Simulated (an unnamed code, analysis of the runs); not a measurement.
# A defect in a wire: (2,2) C nanotube, F placed on top of one C, part 2 of 2

What does the defect do to the conductance?

unnamed code; DFT PBE, plane waves, PAW; relaxation of a wire's period (the session's first sound run).

So far. Step 3 (The perfect wire): At the computed energy nearest the Fermi level there are 2 channels a spin. Step 4 (Relaxation of the scattering region): The largest force component on a free atom ends at 0.032 eV/Å, under the limit of 0.07. F ends nearest to C at 1.39 Å.

**5. The open system**

This step: DFT PBE, plane waves, PAW; transmission of a junction in a wire (unnamed code).

The cell is now read as a scatterer between two semi-infinite leads, named by two sites one period apart. The scattering states in its self-consistent potential are matched to the leads' states at each energy. One point across is taken, as for a wire in vacuum.

File input.yaml:

```yaml
crystal:
  lattice:
    - [9.512, 0.0, 0.0]
    - [0.0, 9.512, 0.0]
    - [0.0, 0.0, 23.241208054]
  atoms:
    - { symbol: C, position: [0.623207161, 0.582076958, -1.0e-10] }
    - { symbol: C, position: [0.634051142, 0.436873265, -1.0e-10] }
    - { symbol: C, position: [0.417923042, 0.623207161, 0.0555555559] }
    - { symbol: C, position: [0.563126735, 0.634051142, 0.0555555559] }
    - { symbol: C, position: [0.436873265, 0.365948858, 0.0555555559] }
    - { symbol: C, position: [0.582076958, 0.376792839, 0.0555555559] }
    - { symbol: C, position: [0.365948858, 0.563126735, -1.0e-10] }
    - { symbol: C, position: [0.376792839, 0.417923042, -1.0e-10] }
[... 61 atom lines left out ...]
    - { symbol: C, position: [0.582076958, 0.376792839, 0.9444444444] }
    - { symbol: C, position: [0.365948858, 0.563126735, 0.8888888889] }
    - { symbol: C, position: [0.376792839, 0.417923042, 0.8888888889] }
    - { symbol: F, position: [0.1992783616, 0.6108605738, 0.4440810105] }
kpoints:
  mp_grid: { grid: [1, 1, 4] }
scf:
  occupations: { method: fermi_dirac, width: 0.05 }
hamiltonian:
  xc: pbe
output:
  transmission:
    e_range: [-1.5, 1.5]
    de: 0.05
    kmesh: [1, 1]
    reduced_basis: true
    leads: [[64, 0]]
  dos: { projected: true, e_range: [-4, 3] }
  write_potential: true
  write_density: true
  volumetric_format: npy
  elf: true
basis:
  ecutwfc: "340 eV"
```

The run is started by

```
dft run input.yaml --threads 8 --pin off --max-ram 16384MiB --backend cpu --events-out ev --progress --plain --runs-dir out
```

Wall time 4.2 min (8 threads of Arm Neoverse V2, shared host); peak memory 5.7 GiB.

Numbers from this step:

- energy at zero smearing: -18796.5973 eV
- transmission at the energy nearest the Fermi level, one spin: 0.05345
- channels at the energy nearest the Fermi level, one spin: 1
- step of the lead's Hamiltonian: 12.4 meV

The transmission, one spin by energy, zero at the Fermi level:

```
energy (eV)  transmission, one spin
      -1.50                   0.347
      -1.35                   0.628
      -1.20                   0.728
      -1.05                   0.772
      -0.95                   0.787
      -0.80                   0.796
      -0.65                   0.796
      -0.50                   0.792
      -0.35                   0.818
      -0.25                    1.12
      -0.20                    1.10
      -0.05                   0.606
       0.00                  0.0535
       0.05                    1.33
       0.10                    1.44
       0.20                    1.17
       0.35                    1.81
       0.40                    1.84
       0.50                    1.81
       0.65                    1.71
       0.80                    1.58
       0.95                    1.69
       1.05                    1.95
       1.20                    2.44
       1.35                    2.78
       1.50                    2.91
```

Open channels of the lead, one spin against energy, zero at the Fermi level:

```
energy (eV)  open channels of the lead, one spin
      -1.50                                    1
      -1.40                                    1
      -1.35                                    1
      -1.25                                    1
      -1.20                                    1
      -1.10                                    1
      -1.00                                    1
      -0.95                                    1
      -0.85                                    1
      -0.75                                    1
      -0.70                                    1
      -0.60                                    1
      -0.55                                    1
      -0.45                                    1
      -0.35                                    1
      -0.30                                    1
      -0.20                                    2
      -0.10                                    2
      -0.05                                    2
       0.00                                    1
       0.05                                    2
       0.10                                    2
       0.20                                    2
       0.30                                    2
       0.35                                    2
       0.45                                    2
       0.55                                    2
       0.60                                    2
       0.70                                    2
       0.75                                    3
       0.85                                    3
       0.95                                    3
       1.00                                    3
       1.10                                    3
       1.20                                    3
       1.25                                    3
       1.35                                    3
       1.40                                    3
       1.50                                    3
```

Projected DOS an atom over height of the atomic layer and energy from the Fermi level.  broadened by a Gaussian of 0.15 eV, since few k-points sample the long cell.

Ten even steps from '_' (0.022 states/eV) to '@' (0.572 states/eV), each cell a mean:
```
----::------++--++==------::::------
----========++--++==--====--------==
====++++------::------==++++++======
----::::::::--::--::..::::----::--::
::::..::..::++**++::......::::::--::
--==----==--******--------==--==--==
++==++++==----::----==++++++++++++++
::::::::::..______..::::::::::::..::
________..__________..______________
__________..______..________________
__________..______..________________
__________..__::__..________________
..__......::..==..::......__........
----==::--::--::--::==::==----==--==
--==--==--::--..--::====--==--------
----::==------..--::--++::----------
==--==++--====::--==--++==--==++====
==++==--==++==::==++++==============
==++====++##++--++##**====++========
++++**####%%++++**%%######++++++****
@@@@@@@@##**##++##****%%@@@@@@@@@@@@
######****==@@++@@==++++**##########
```
Columns: height of the atomic layer (Å) from 1.29 to 23.2; rows upwards: energy from the Fermi level (eV) from -3.98 to 1.47.

Electrostatic potential energy in the ca plane at fractional y = 0.623, with atoms of C and F within 0.2 Å of it. With pseudopotentials it is smooth inside the atoms' cores, unlike the true potential.

Ten even steps from '0' (-60 eV) to '9' (4 eV), each cell a mean:
```
99999999999999999999999999999999999999999999
99999999999999999999999999999999999999999999
99999999999999999999999999999999999999999999
99999999999999999999999999999999999999999999
99999999999999999999999999999999999999999999
99999999999999999999999999999999999999999999
99999999999999999999999999999999999999999999
98668999866899987689998768999876899987689998
76226767622676773167777216777721677773157777
36336302633630264363025436302643640264354016
17777101677710167772006777201677720068773005
58888535889853588886347888534889863478986347
58888525889852588986347998635889863478986347
17887101688710168872006887201688720058873005
37667303766730266573026667302665740166574016
88668877866887786677677436767865787786578778
99889999988999998899998657899988999998899999
99999999999999999999998548999999999999999999
99999999999999999999996215999999999999999999
99999999999999999999997225999999999999999999
99999999999999999999999769999999999999999999
99999999999999999999999999999999999999999999
99999999999999999999999999999999999999999999
99999999999999999999999999999999999999999999
```
Columns run along c (16.0 Å, from fractional 0.07 to 0.76 of the cell; values clipped at the 3rd and 97th percentile), rows up along a (9.5 Å). Atoms in or near the plane, at fractional coordinates: C at (0.17, 0.42), C at (0.17, 0.56), C at (0.28, 0.42), C at (0.28, 0.56), C at (0.39, 0.42), C at (0.39, 0.56), C at (0.50, 0.41), C at (0.50, 0.56), C at (0.61, 0.42), C at (0.61, 0.56), C at (0.72, 0.42), C at (0.72, 0.56), F at (0.44, 0.20).

ELF in the ca plane at fractional y = 0.623, with atoms of C and F within 0.2 Å of it. It is the smooth field of the valence electrons, not physical close to the nuclei.

Values, 13 rows by 16 columns, each cell a mean:
```
0.00 0.00 0.00 0.00 0.00 0.00 0.00 0.00 0.00 0.00 0.00 0.00 0.00 0.00 0.00 0.00
0.03 0.05 0.01 0.06 0.02 0.02 0.05 0.00 0.02 0.01 0.02 0.05 0.00 0.05 0.03 0.01
0.20 0.27 0.03 0.35 0.10 0.13 0.33 0.02 0.23 0.10 0.11 0.34 0.03 0.27 0.20 0.06
0.46 0.56 0.18 0.65 0.31 0.37 0.62 0.16 0.56 0.34 0.32 0.65 0.17 0.56 0.47 0.24
0.75 0.72 0.65 0.69 0.71 0.73 0.70 0.64 0.69 0.72 0.70 0.69 0.64 0.73 0.75 0.67
0.67 0.67 0.45 0.63 0.57 0.62 0.65 0.44 0.66 0.62 0.59 0.64 0.44 0.67 0.67 0.50
0.42 0.31 0.72 0.19 0.59 0.51 0.23 0.73 0.26 0.53 0.57 0.20 0.72 0.31 0.41 0.67
0.66 0.66 0.42 0.63 0.55 0.60 0.64 0.41 0.62 0.58 0.55 0.63 0.41 0.66 0.66 0.47
0.75 0.75 0.65 0.73 0.70 0.73 0.74 0.62 0.62 0.67 0.70 0.74 0.65 0.75 0.75 0.67
0.38 0.45 0.17 0.53 0.26 0.32 0.49 0.13 0.58 0.36 0.22 0.54 0.18 0.45 0.38 0.21
0.10 0.14 0.02 0.18 0.05 0.07 0.11 0.26 0.75 0.67 0.05 0.16 0.02 0.13 0.10 0.03
0.01 0.02 0.00 0.02 0.01 0.01 0.01 0.14 0.48 0.37 0.03 0.01 0.00 0.02 0.01 0.00
0.00 0.00 0.00 0.00 0.00 0.00 0.00 0.01 0.04 0.03 0.00 0.00 0.00 0.00 0.00 0.00
```
Columns run along c (16.0 Å, from fractional 0.07 to 0.76 of the cell), rows up along a (9.5 Å). Atoms in or near the plane, at fractional coordinates: C at (0.17, 0.42), C at (0.17, 0.56), C at (0.28, 0.42), C at (0.28, 0.56), C at (0.39, 0.42), C at (0.39, 0.56), C at (0.50, 0.41), C at (0.50, 0.56), C at (0.61, 0.42), C at (0.61, 0.56), C at (0.72, 0.42), C at (0.72, 0.56), F at (0.44, 0.20).

Valence density in the ca plane at fractional y = 0.623, with atoms of C and F within 0.2 Å of it. It is the smooth field of the valence electrons, not physical close to the nuclei.

Ten steps, logarithmic in the rise over the least value, from '0' (0.00 × 1e0 e/Å³) to '9' (9.05 × 1e0 e/Å³), each cell a mean:
```
00000000000000000000000000000000000000000000
00000000000000000000000000000000000000000000
00000000000000000000000000000000000000000000
00000000000000000000000000000000000000000000
00000000000000000000000000000000000000000000
00110000011000001100000010000011000001100000
12222111222211112221111222111122211112221111
34444323444432334443233444322344432234443223
55665555566555556655455665545566554556655555
66666666666666666666666666666666666666666666
65445666544566654456665445666544566654456665
54334666432456643235664324566432456643235664
54334666432456643235664223566432356643235664
65445666544566654456665435666544566654456665
65555666555566655556666555666655566665556666
45555444555544455554555555555555544445554444
23333222333322233332234554322333322233332223
11111101111110111111124675211111110111111011
00000000000000000000136997310000000000000000
00000000000000000000026997310000000000000000
00000000000000000000013664200000000000000000
00000000000000000000001221000000000000000000
00000000000000000000000000000000000000000000
00000000000000000000000000000000000000000000
```
Columns run along c (16.0 Å, from fractional 0.07 to 0.76 of the cell), rows up along a (9.5 Å). Atoms in or near the plane, at fractional coordinates: C at (0.17, 0.42), C at (0.17, 0.56), C at (0.28, 0.42), C at (0.28, 0.56), C at (0.39, 0.42), C at (0.39, 0.56), C at (0.50, 0.41), C at (0.50, 0.56), C at (0.61, 0.42), C at (0.61, 0.56), C at (0.72, 0.42), C at (0.72, 0.56), F at (0.44, 0.20).

The transmission at the computed energy nearest the Fermi level is 0.0535, with 1 channel a spin open in the lead. The lead's Hamiltonian steps by 12.4 meV, which the program lets pass, though it counts in the error estimate.

**6. Landauer integrals**

This step: Landauer integrals over the computed T(E), interpolated linearly between its energies (analysis of the runs above).

Conductance and thermopower are moments of T(E) over the thermal window.

This step gave:

| Item | Value |
| --- | --- |
| conductance at 300 K, interpolated from T(E) | 0.6035 G₀ |

T(E) held rigid; rough near sharp steps of T(E). Table of conductance at 300 K by shift of the leads' level:

```
shift of the leads' level (eV)  conductance at 300 K (G₀)
                        -1.150                      0.745
                        -1.050                      0.771
                        -1.000                      0.779
                        -0.900                      0.790
                        -0.850                      0.793
                        -0.750                      0.796
                        -0.650                      0.795
                        -0.600                      0.794
                        -0.500                      0.793
                        -0.450                      0.797
                        -0.350                      0.844
                        -0.300                      0.928
                        -0.200                       1.06
                        -0.100                      0.818
                        -0.050                      0.607
                         0.050                       1.02
                         0.100                       1.31
                         0.200                       1.21
                         0.300                       1.49
                         0.350                       1.72
                         0.450                       1.82
                         0.500                       1.81
                         0.600                       1.75
                         0.650                       1.70
                         0.750                       1.60
                         0.850                       1.60
                         0.900                       1.64
                         1.000                       1.82
                         1.050                       1.96
                         1.150                       2.28
```

The two levels move by half the bias each and T(E) is held rigid. The current from the zero-bias T(E) by bias:

```
bias (V)  current from the zero-bias T(E) (μA)
   0.000                                     0
   0.100                                  5.29
   0.200                                  12.7
   0.300                                  21.3
   0.400                                  30.2
   0.500                                  38.9
   0.600                                  48.0
   0.700                                  57.6
   0.800                                  67.7
   0.900                                  77.9
   1.000                                  88.0
   1.100                                  98.0
   1.200                                   108
   1.300                                   118
   1.400                                   127
   1.500                                   137
   1.600                                   146
   1.700                                   155
   1.800                                   164
   1.900                                   174
   2.000                                   184
```

**7. What came out**

```yaml
conductance_f_placed_on_top_of_one_c: 0.604 G₀
```

What this shows: Summed over the computed window, 72 % of the lead's open channels pass the defect; the conductance at 300 K is 0.604 G₀. The energy step of 0.05 eV was too wide for the program's own thermal average, so the values at 300 K come from a linear interpolation of T(E) and are rough where T(E) is steep. Transport is coherent and elastic here: the atoms are frozen, so scattering by vibrations plays no part. Adsorbates are named by the site where they were placed; the distances after each relaxation show where they ended. The free region is short: held atoms still bear up to 0.4 eV/Å after a relaxation. A cutoff under the files' recommended one was taken to save time; its effect on T(E) was not tested here. A cell with an odd number of electrons ran without spin; a level of the scatterer near the Fermi level could split if spin were allowed.

[Logs are printed without paths, hosts, clocks, repeated set-up lines and the standing remarks that a program may print on its own settings, such as how far it seeks lower states.]

[Hosts, paths, dates, database ids (printed as entryN), source tags and the programs' standing remarks are cut or masked in the printed files.]
